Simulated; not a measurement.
# Photoemission of Ge(111) with Br

What would XPS and angle-resolved spectra of Ge(111) with Br look like?

Method: DFT, PBE, plane-wave PAW, default files, scalar-relativistic.

**1. The structure**

The cell holds 32 atoms: 4 Br, 24 Ge and 4 H. Cell: a = 8.004 Å, b = 8.004 Å, c = 25.253 Å, α = 90.0°, β = 90.0°, γ = 60.0°. It derives from Ge. How the cell was made: terminated face; group: Br; share of top atoms: 1; rest: H; oxygen in back bonds: 0; lower face: H. Regions: ad, 4 atoms (4 Br); L1, 4 atoms (4 Ge); L2, 4 atoms (4 Ge); L3, 4 atoms (4 Ge); mid, 4 atoms (4 Ge); rest, 12 atoms (8 Ge and 4 H). Vacuum lies along c.

**2. Relaxation**

Levels and vacuum steps follow bond lengths, so the atoms are relaxed first. 12 atoms are held to stand for the bulk. A dipole correction cancels the field between unlike faces.

Contents of input.yaml:

```yaml
crystal:
  lattice:
    - [8.004448763, 0.0, 0.0]
    - [4.0022243815, 6.9320559721, 0.0]
    - [0.0, 0.0, 25.2525556781]
  atoms:
    - { symbol: Br, position: [0.0, 0.0, 0.722800334] }
    - { symbol: Br, position: [0.5, 0.0, 0.722800334] }
    - { symbol: Br, position: [0.0, 0.5, 0.722800334] }
    - { symbol: Br, position: [0.5, 0.5, 0.722800334] }
    - { symbol: Ge, position: [0.0, 0.0, 0.629740446] }
    - { symbol: Ge, position: [0.5, 0.0, 0.629740446] }
    - { symbol: Ge, position: [0.0, 0.5, 0.629740446] }
    - { symbol: Ge, position: [0.5, 0.5, 0.629740446] }
    - { symbol: Ge, position: [0.833333333, 0.333333333, 0.59738924] }
    - { symbol: Ge, position: [0.333333333, 0.333333333, 0.59738924] }
    - { symbol: Ge, position: [0.833333333, 0.833333333, 0.59738924] }
    - { symbol: Ge, position: [0.333333333, 0.833333333, 0.59738924] }
    - { symbol: Ge, position: [0.833333333, 0.333333333, 0.500335622] }
    - { symbol: Ge, position: [0.333333333, 0.333333333, 0.500335622] }
    - { symbol: Ge, position: [0.833333333, 0.833333333, 0.500335622] }
    - { symbol: Ge, position: [0.333333333, 0.833333333, 0.500335622] }
    - { symbol: Ge, position: [0.166666667, 0.166666667, 0.467984416] }
    - { symbol: Ge, position: [0.666666667, 0.166666667, 0.467984416] }
    - { symbol: Ge, position: [0.166666667, 0.666666667, 0.467984416] }
    - { symbol: Ge, position: [0.666666667, 0.666666667, 0.467984416] }
    - { symbol: Ge, position: [0.166666667, 0.166666667, 0.370930798] }
    - { symbol: Ge, position: [0.666666667, 0.166666667, 0.370930798] }
    - { symbol: Ge, position: [0.166666667, 0.666666667, 0.370930798] }
    - { symbol: Ge, position: [0.666666667, 0.666666667, 0.370930798] }
    - { symbol: Ge, position: [0.0, 0.0, 0.338579592] }
    - { symbol: Ge, position: [0.5, 0.0, 0.338579592] }
    - { symbol: Ge, position: [0.0, 0.5, 0.338579592] }
    - { symbol: Ge, position: [0.5, 0.5, 0.338579592] }
    - { symbol: H, position: [0.0, 0.0, 0.277199666] }
    - { symbol: H, position: [0.5, 0.0, 0.277199666] }
    - { symbol: H, position: [0.0, 0.5, 0.277199666] }
    - { symbol: H, position: [0.5, 0.5, 0.277199666] }
kpoints:
  mp_grid: { grid: [3, 3, 1] }
scf:
  occupations: { method: fermi_dirac, width: 0.02 }
  n_extra_bands: 23
hamiltonian:
  xc: pbe
  pseudopotentials: { kind: paw }
output:
  forces: true
  write_potential: true
  volumetric_format: []
efield:
  axis: 3
  dipole_correction: true
relax:
  f_tol: 0.03
  max_steps: 70
  constraints: [{ sites: [20, 21, 22, 23, 24, 25, 26, 27, 28, 29, 30, 31] }]
```

Command:

```bash
$ dft run input.yaml --threads 8 --pin off --max-ram 22528MiB --backend cpu --events-out ev --progress --plain --runs-dir out
```

Numbers of over 12 decimals in the logs are rounded to 6 here.

The log of the run:

```text
scf.n_extra_bands = 23 over 184 filled bands (N_el = 368.0): the run solves 207 bands
Engine: dft, aarch64-unknown-linux-gnu
Pseudopotentials: kind: paw
Pseudopotential: Br, paw, valence charge 7, recommended cutoff 420 eV (normal), Br.paw
Pseudopotential: Ge, paw, valence charge 14, recommended cutoff 420 eV (normal), Ge.paw
Pseudopotential: H, paw, valence charge 1, recommended cutoff 420 eV (normal), H.paw
Functional definition: PBE
  parameter kappa = 0.804
  parameter beta = 0.066725
  exchange = pbe_x(kappa = kappa, mu = beta*pi^2/3)
  correlation = pbe_c(beta = beta)
Crystal: 32 atoms, lattice volume = 1401.196 Å³
Basis set: ecut = 420 eV, 27487 PW (Γ), exchange–correlation on 108×108×360 points (8 copies of the dense FFT grid, shifted against one another)
Bands: 207, of which v1, the nominal top of the filled ones, is band 184 counted from 1 (183 counted from 0)
Symmetry: 24 space group operations
Space group: P3m1 (ITA 156), of the structure as read, at distance tolerance 1.1e-4 Å
k-points: 3 of 9 (time reversal used)
Non-local potential: Br, projectors of the file, l = 0: 2, l = 1: 2, l = 2: 2
Non-local potential: Ge, projectors of the file, l = 0: 2, l = 1: 2, l = 2: 3, l = 3: 1
Non-local potential: H, projectors of the file, l = 0: 2, l = 1: 1
PAW form: soft (Blöchl's): semilocal exchange-correlation on the pseudo side does not see the compensation charge
PAW one-centre angular grid: Br, 110 points (default); XC on 64 Gauss nodes
PAW one-centre angular grid: Ge, 590 points (default); XC on 64 Gauss nodes
PAW one-centre angular grid: H, 110 points (default); XC on 64 Gauss nodes
Initial density: superposition of atomic densities (neutral atoms: chi_scale 0, normalization atom), corrected by the library's trained network
Initial wavefunctions: pseudopotential atomic-orbital guess
Functional: x = pbe(κ = 0.804, μ = 0.219515), c = pbe(β = 0.066725)
SCF iter   1: F=—  HF=-114277.151345 eV  |F-HF|=—  |Δ(HF+E_count)|=         —  Δρ=1.27e-3  dr2=1.10e-1  ethr=1.77e-3  p=-0.442 e·Å  D=-5.71e-2 V/Å  ΔV_dip=1.44 eV  dr2_dipole=3.38e-2  V_vac-E_F(+/−)=5.52/4.08 eV  ⟨swp⟩=6.7  Hψ=2328  notcnv=0  defer=2
efield: sawtooth ramp at fractional position 0.9500 (placed from the atoms, in the widest stretch of the axis that holds none; the zero of the levels goes with the place), width 0.1000; the density the first Hamiltonian is built on has a dipole p = -0.442 e·Å; the dipole correction subtracts the counter field D = -5.71e-2 V/Å, which shifts the + side's vacuum level by +1.44 eV against the − side's; the planar-averaged density in the ramp window peaks in size at 3.6e-5 e/Å³
preconditioner: auto → Resta (q_TF=auto, 2.183 Å⁻¹)  ε∞=1.9  [insulator: Δε(μ)=0.378 eV  Ē_g=20.489 eV  σ=0.020 eV  W_gap=1.00  n_scr=238 (ndim 8)  ℏωp=19.0 eV  f_vac=0.492  D(μ)=0.00/eV (n_scr^D=0)  ε∞_Penn≈1.9  vacuum switching on, ρ_ref=3.0e-2 e/Å³]
SCF iter   2: F=—  HF=-114277.169117 eV  |F-HF|=—  |Δ(HF+E_count)|=   1.78e-2  Δρ=1.03e-3  dr2=3.02e-1  ethr=2.98e-5  p=-0.240 e·Å  D=-3.10e-2 V/Å  ΔV_dip=0.78 eV  dr2_dipole=1.97e-1  V_vac-E_F(+/−)=5.20/4.42 eV  ⟨swp⟩=3.0  Hψ=944  notcnv=0  defer=49
SCF iter   3: F=—  HF=-114277.129842 eV  |F-HF|=—  |Δ(HF+E_count)|=   3.93e-2  Δρ=5.19e-4  dr2=3.02e-2  ethr=2.98e-5  p=-0.436 e·Å  D=-5.64e-2 V/Å  ΔV_dip=1.42 eV  dr2_dipole=1.62e-2  V_vac-E_F(+/−)=5.45/4.03 eV  ⟨swp⟩=3.3  Hψ=970  notcnv=0  defer=49
SCF iter   4: F=—  HF=-114277.128085 eV  |F-HF|=—  |Δ(HF+E_count)|=   1.76e-3  Δρ=3.17e-4  dr2=8.15e-3  ethr=8.22e-6  p=-0.396 e·Å  D=-5.11e-2 V/Å  ΔV_dip=1.29 eV  dr2_dipole=7.02e-5  V_vac-E_F(+/−)=5.30/4.01 eV  ⟨swp⟩=2.7  Hψ=813  notcnv=0  defer=49
SCF iter   5: F=—  HF=-114277.127109 eV  |F-HF|=—  |Δ(HF+E_count)|=   9.76e-4  Δρ=1.09e-4  dr2=1.89e-4  ethr=2.22e-6  p=-0.402 e·Å  D=-5.20e-2 V/Å  ΔV_dip=1.31 eV  dr2_dipole=1.59e-7  V_vac-E_F(+/−)=5.32/4.01 eV  ⟨swp⟩=2.0  Hψ=713  notcnv=0  defer=49
SCF iter   6: F=—  HF=-114277.127268 eV  |F-HF|=—  |Δ(HF+E_count)|=   1.59e-4  Δρ=4.54e-5  dr2=3.51e-5  ethr=5.12e-8  p=-0.403 e·Å  D=-5.21e-2 V/Å  ΔV_dip=1.32 eV  dr2_dipole=2.02e-8  V_vac-E_F(+/−)=5.32/4.00 eV  ⟨swp⟩=3.0  Hψ=1284  notcnv=0  defer=49
SCF iter   7: F=-114277.127307 eV  HF=-114277.127303 eV  |F-HF|=3.36e-6  |Δ(HF+E_count)|=   3.53e-5  Δρ=1.45e-5  dr2=3.25e-6  ethr=6.11e-9  p=-0.404 e·Å  D=-5.22e-2 V/Å  ΔV_dip=1.32 eV  dr2_dipole=2.00e-7  V_vac-E_F(+/−)=5.32/4.00 eV  ⟨swp⟩=11.7  Hψ=5824  notcnv=0
SCF 1 converged in 7 iterations: F = -114277.127307 eV  dr2 = 3.25e-6
  greatest PAW one-centre occupation: 0.998 electrons in one spin orbital (limit 2), on the Ge atom at site 7 (counted from 0), in its partial waves of l = 2
relax step   1: F+E_penalty+E_count = -114277.12730658 eV  Δ(F+E_penalty+E_count) = +0.000e0 eV  max|allowed force component| = 2.722e-1 eV/Å  Δτ_max = 0.0000 Å  (7 SCF iters, dr2 threshold 2.25e-5 eV, accepted)
Initial density: handed on by an earlier stage of this run
Initial wavefunctions: those handed on with the density
iter 1 solved again at ethr=4.24e-5 eV; its pass at ethr=3.10e-3 eV (dr2=1.56e-1 eV) is discarded
SCF iter   1: F=—  HF=-114277.195007 eV  |F-HF|=—  |Δ(HF+E_count)|=         —  Δρ=4.68e-3  dr2=1.57e-1  ethr=4.24e-5  p=-0.404 e·Å  D=-5.22e-2 V/Å  ΔV_dip=1.32 eV  dr2_dipole=6.06e-5  V_vac-E_F(+/−)=5.26/3.94 eV  ⟨swp⟩=2.7  Hψ=2086  notcnv=0  defer=44
efield: sawtooth ramp at fractional position 0.9500 (handed on by an earlier solve), width 0.1000; the density the first Hamiltonian is built on has a dipole p = -0.404 e·Å; the dipole correction subtracts the counter field D = -5.22e-2 V/Å, which shifts the + side's vacuum level by +1.32 eV against the − side's; the planar-averaged density in the ramp window peaks in size at 2.5e-5 e/Å³
preconditioner: auto → Resta (q_TF=auto, 2.183 Å⁻¹)  ε∞=1.9  [insulator: Δε(μ)=0.455 eV  Ē_g=20.491 eV  σ=0.020 eV  W_gap=1.00  n_scr=238 (ndim 8)  ℏωp=19.0 eV  f_vac=0.487  D(μ)=0.00/eV (n_scr^D=0)  ε∞_Penn≈1.9  vacuum switching on, ρ_ref=3.0e-2 e/Å³]
SCF iter   2: F=—  HF=-114277.175853 eV  |F-HF|=—  |Δ(HF+E_count)|=   1.92e-2  Δρ=2.37e-3  dr2=3.68e-2  ethr=4.24e-5  p=-0.410 e·Å  D=-5.30e-2 V/Å  ΔV_dip=1.34 eV  dr2_dipole=1.34e-3  V_vac-E_F(+/−)=5.25/3.91 eV  ⟨swp⟩=2.3  Hψ=795  notcnv=0  defer=44
SCF iter   3: F=—  HF=-114277.184552 eV  |F-HF|=—  |Δ(HF+E_count)|=   8.70e-3  Δρ=6.95e-4  dr2=5.50e-2  ethr=9.99e-6  p=-0.301 e·Å  D=-3.89e-2 V/Å  ΔV_dip=0.98 eV  dr2_dipole=4.33e-2  V_vac-E_F(+/−)=5.05/4.07 eV  ⟨swp⟩=3.0  Hψ=745  notcnv=0  defer=44  recentre
[...]
preconditioner: auto → Resta (q_TF=auto, 2.183 Å⁻¹)  ε∞=1.9  [insulator: Δε(μ)=0.451 eV  Ē_g=20.483 eV  σ=0.020 eV  W_gap=1.00  n_scr=238 (ndim 8)  ℏωp=19.0 eV  f_vac=0.488  D(μ)=0.00/eV (n_scr^D=0)  ε∞_Penn≈1.9  vacuum switching on, ρ_ref=3.0e-2 e/Å³]
SCF iter   2: F=—  HF=-114277.180710 eV  |F-HF|=—  |Δ(HF+E_count)|=   6.17e-4  Δρ=2.92e-6  dr2=1.30e-7  ethr=7.80e-11  p=-0.382 e·Å  D=-4.93e-2 V/Å  ΔV_dip=1.25 eV  dr2_dipole=2.07e-8  V_vac-E_F(+/−)=5.19/3.94 eV  ⟨swp⟩=2.0  Hψ=1129  notcnv=0  defer=44
SCF iter   3: F=—  HF=-114277.180710 eV  |F-HF|=—  |Δ(HF+E_count)|=   1.15e-7  Δρ=1.60e-6  dr2=4.41e-7  ethr=2.72e-11  p=-0.382 e·Å  D=-4.93e-2 V/Å  ΔV_dip=1.24 eV  dr2_dipole=2.44e-7  V_vac-E_F(+/−)=5.19/3.94 eV  ⟨swp⟩=9.3  Hψ=3880  notcnv=0  recentre
SCF iter   4: F=-114277.180710 eV  HF=-114277.180710 eV  |F-HF|=7.76e-8  |Δ(HF+E_count)|=   3.22e-8  Δρ=7.45e-7  dr2=5.62e-8  ethr=2.72e-11  p=-0.382 e·Å  D=-4.93e-2 V/Å  ΔV_dip=1.25 eV  dr2_dipole=2.98e-8  V_vac-E_F(+/−)=5.19/3.94 eV  ⟨swp⟩=7.0  Hψ=3890  notcnv=0
SCF 4 converged in 4 iterations: F = -114277.180710 eV  dr2 = 5.62e-8
relax step   4: F+E_penalty+E_count = -114277.18070994 eV  Δ(F+E_penalty+E_count) = +1.150e-9 eV  max|allowed force component| = 1.549e-2 eV/Å  Δτ_max = 0.0000 Å  (4 SCF iters, accepted)
NSCF: frozen V_eff on 3 k-points
the band table was solved once a step of the walk had ended and its energy, with any forces and stress, was formed, with the checks that follow a solve (2423 applications of the Hamiltonian). They found nothing against the state; the energy, forces and stress were not computed again (output.eigenvalues in the input reference)
WARN: The output density's exchange-correlation potential varies sharply where the density is thin. Do not read a vacuum level from v_tot or v_xc, or from such a field of the output density. On a cell that repeats whose density bears no net charge and no dipole along the vacuum's axis use v_es (v_loc + v_h of the components); under efield.dipole_correction with no amplitude use v_es + v_field, which holds any externa [...]
SCF converged after 4 iterations
Free energy (F): -114277.180710 eV
Harris-Foulkes:  -114277.180710 eV  (|F-HF|=7.76e-8)
Internal energy: -114277.180708 eV  (E = F + TS)
E sigma→0 (E₀):  -114277.180709 eV
Entropy (-TS):   -0.000002 eV (-0.000 meV/atom)
Fermi energy:    1.366850 eV
Dipole field:    D = -0.049232 V/Å  (p = -0.381230 e·Å, saw-weighted, corrected)
Work function:   Φ+ = 5.1881 eV   Φ− = 3.9448 eV
Levels:          The Fermi level and band energies are counted from a zero that moves with the ramp; work functions are not
--- Per-component energies (eV) ---
  E_band       = -6215.379084
  E_kinetic    = 3255.080890
  E_local      = -362577.245058  (includes V_loc(G=0)·N_el)
  E_nonlocal   = 10338.467738
  E_hartree    = 176170.720431
  E_xc         = -2900.443620
  E_vxc        = -2001.845660  (∫ρ·V_xc dr)
  E_paw        = -57472.996893  (= ΣΔE_a)
  E_vpaw       = -7572.048293  (= ΣTr[D̂ρ^β])
  E_aug_tail   = 0.002621  (compensation charges beyond the density's cutoff)
  E_efield     = 0.009384  (sawtooth field / dipole correction)
  E_vefield    = 0.846687  (∫n·V_field dr)
  E_ewald      = 118909.223798
  E_smearing   = -0.000002  (= −TS)
  E_closure    = 0.000000  (closes the sum)
  Σ components = -114277.180710   (vs F -114277.180710, Δ=0.00e0)
--- Forces (eV/Å), atoms counted from 1 ---
  atom   1  Br    -0.00000000    -0.00000000     0.00062949
  atom   2  Br     0.00000000    -0.00000000     0.00062949
  atom   3  Br    -0.00000000    -0.00000000     0.00062949
  atom   4  Br     0.00000000    -0.00000000     0.00062949
  atom   5  Ge    -0.00000000    -0.00000000    -0.00082463
  atom   6  Ge     0.00000000    -0.00000000    -0.00082463
  atom   7  Ge     0.00000000    -0.00000000    -0.00082463
  atom   8  Ge     0.00000000    -0.00000000    -0.00082463
  atom   9  Ge     0.00000000     0.00000000     0.00877787
  atom  10  Ge    -0.00000000     0.00000000     0.00877787
  atom  11  Ge     0.00000000     0.00000000     0.00877787
  atom  12  Ge     0.00000000     0.00000000     0.00877787
  atom  13  Ge    -0.00000000    -0.00000000    -0.01490547
  atom  14  Ge    -0.00000000    -0.00000000    -0.01490547
  atom  15  Ge     0.00000000    -0.00000000    -0.01490547
  atom  16  Ge    -0.00000000    -0.00000000    -0.01490547
  atom  17  Ge     0.00000000     0.00000000     0.01548732
  atom  18  Ge    -0.00000000     0.00000000     0.01548732
  atom  19  Ge     0.00000000     0.00000000     0.01548732
  atom  20  Ge    -0.00000000     0.00000000     0.01548732
  atom  21  Ge     0.00000000    -0.00000000    -0.06377392
  atom  22  Ge    -0.00000000    -0.00000000    -0.06377392
  atom  23  Ge     0.00000000    -0.00000000    -0.06377392
  atom  24  Ge     0.00000000    -0.00000000    -0.06377392
  atom  25  Ge     0.00000000     0.00000000     0.14431087
  atom  26  Ge     0.00000000     0.00000000     0.14431087
  atom  27  Ge     0.00000000     0.00000000     0.14431087
  atom  28  Ge    -0.00000000     0.00000000     0.14431087
  atom  29  H     -0.00000000     0.00000000    -0.08973490
  atom  30  H     -0.00000000     0.00000000    -0.08973490
  atom  31  H     -0.00000000     0.00000000    -0.08973490
  atom  32  H     -0.00000000     0.00000000    -0.08973490
  max |Σ_I F_I| component: 1.33e-4 eV/Å
--- Band table (eV) ---
  k-point 0: bands = [... 180 lower, 0.6295, 0.6295, 1.1345, 1.1345, 1.5858, 1.6605, 1.8977, 1.8977, ... 19 higher]
  k-point 1: bands = [... 180 lower, -0.1341, 0.1746, 0.1840, 0.7244, 2.0689, 2.3237, 2.5080, 2.7673, ... 19 higher]
  k-point 2: bands = [... 180 lower, -0.4394, -0.0902, -0.0902, -0.0902, 2.9982, 3.0441, 3.0441, 3.0441, ... 19 higher]
--- Relaxed structure (4 steps of the walk, 4 accepted, 0 SCFs on fresh bases) ---
  F+E_penalty+E_count = -114277.18070994 eV   max|allowed force component| = 1.549e-2 eV/Å
  atoms:
    - { symbol: Br, position: [1.1125779395093603e-18, 0, 0.725551] }
    - { symbol: Br, position: [0.5, 0, 0.725551] }
    - { symbol: Br, position: [0.0, 0.5, 0.725551] }
    - { symbol: Br, position: [0.5, 0.5, 0.725551] }
    - { symbol: Ge, position: [1.4091343609508409e-18, 0, 0.633225] }
    - { symbol: Ge, position: [0.5, 0, 0.633225] }
    - { symbol: Ge, position: [0.0, 0.5, 0.633225] }
    - { symbol: Ge, position: [0.5, 0.5, 0.633225] }
    - { symbol: Ge, position: [0.833333, 0.333333, 0.600923] }
    - { symbol: Ge, position: [0.333333, 0.333333, 0.600923] }
    - { symbol: Ge, position: [0.833333, 0.833333, 0.600923] }
    - { symbol: Ge, position: [0.333333, 0.833333, 0.600923] }
    - { symbol: Ge, position: [0.833333, 0.333333, 0.502583] }
    - { symbol: Ge, position: [0.333333, 0.333333, 0.502583] }
    - { symbol: Ge, position: [0.833333, 0.833333, 0.502583] }
    - { symbol: Ge, position: [0.333333, 0.833333, 0.502583] }
    - { symbol: Ge, position: [0.166667, 0.166667, 0.468789] }
    - { symbol: Ge, position: [0.666667, 0.166667, 0.468789] }
    - { symbol: Ge, position: [0.166667, 0.666667, 0.468789] }
    - { symbol: Ge, position: [0.666667, 0.666667, 0.468789] }
    - { symbol: Ge, position: [0.166667, 0.166667, 0.370930798] }
    - { symbol: Ge, position: [0.666667, 0.166667, 0.370930798] }
    - { symbol: Ge, position: [0.166667, 0.666667, 0.370930798] }
    - { symbol: Ge, position: [0.666667, 0.666667, 0.370930798] }
    - { symbol: Ge, position: [0.0, 0.0, 0.338579592] }
    - { symbol: Ge, position: [0.5, 0.0, 0.338579592] }
    - { symbol: Ge, position: [0.0, 0.5, 0.338579592] }
    - { symbol: Ge, position: [0.5, 0.5, 0.338579592] }
    - { symbol: H, position: [0.0, 0.0, 0.277199666] }
    - { symbol: H, position: [0.5, 0.0, 0.277199666] }
    - { symbol: H, position: [0.0, 0.5, 0.277199666] }
    - { symbol: H, position: [0.5, 0.5, 0.277199666] }
```

Elapsed: 56 s, on 8 threads of Arm Neoverse V2, shared host; peak memory 4 GiB; 7.2 min of CPU time.

The steps of the relaxation:

```tsv
step	energy less that of the first step (eV)	largest force component (eV/Å)
1	0.0000	0.2722
2	-0.0479	0.1333
3	-0.0534	0.0155
4	-0.0534	0.0155
```

The run keeps the 24 symmetry operations that it works with, so distortions that break them were not tested.

The atoms that moved most (Å):

```tsv
atom	dx	dy	dz	length
Ge12	0.000	0.000	0.089	0.089
Ge11	0.000	0.000	0.089	0.089
Ge10	0.000	0.000	0.089	0.089
Ge9	0.000	0.000	0.089	0.089
Ge8	0.000	0.000	0.088	0.088
Ge7	0.000	0.000	0.088	0.088
Ge6	0.000	0.000	0.088	0.088
Ge5	0.000	0.000	0.088	0.088
```

Numbers from this step:

* free energy: -114277.1807 eV
* Fermi energy: 1.367 eV
* symmetry operations: 24
* gap on the k-mesh: 0.4513 eV
* ionisation potential, upper face: 5.422 eV
* upper vacuum level less the lowest empty level (Kohn–Sham affinity): 4.971 eV
* ionisation potential, lower face: 4.176 eV

The relaxation ends 1.7 meV an atom lower, with a largest force component of 0.015 eV/Å on the free atoms.

(Part 1 of 4 ends here.)

[Logs are printed without paths, hosts, clocks, repeated set-up lines and the standing remarks that a program may print on its own settings, such as how far it seeks lower states.]

[Hosts, paths, dates, database ids (printed as entryN), source tags and the programs' standing remarks are cut or masked in the printed files.]

[Maps of the electrostatic potential energy from the program leave out the sawtooth potential of an applied field or a dipole correction, so their vacuum need not be flat; work functions include it.]
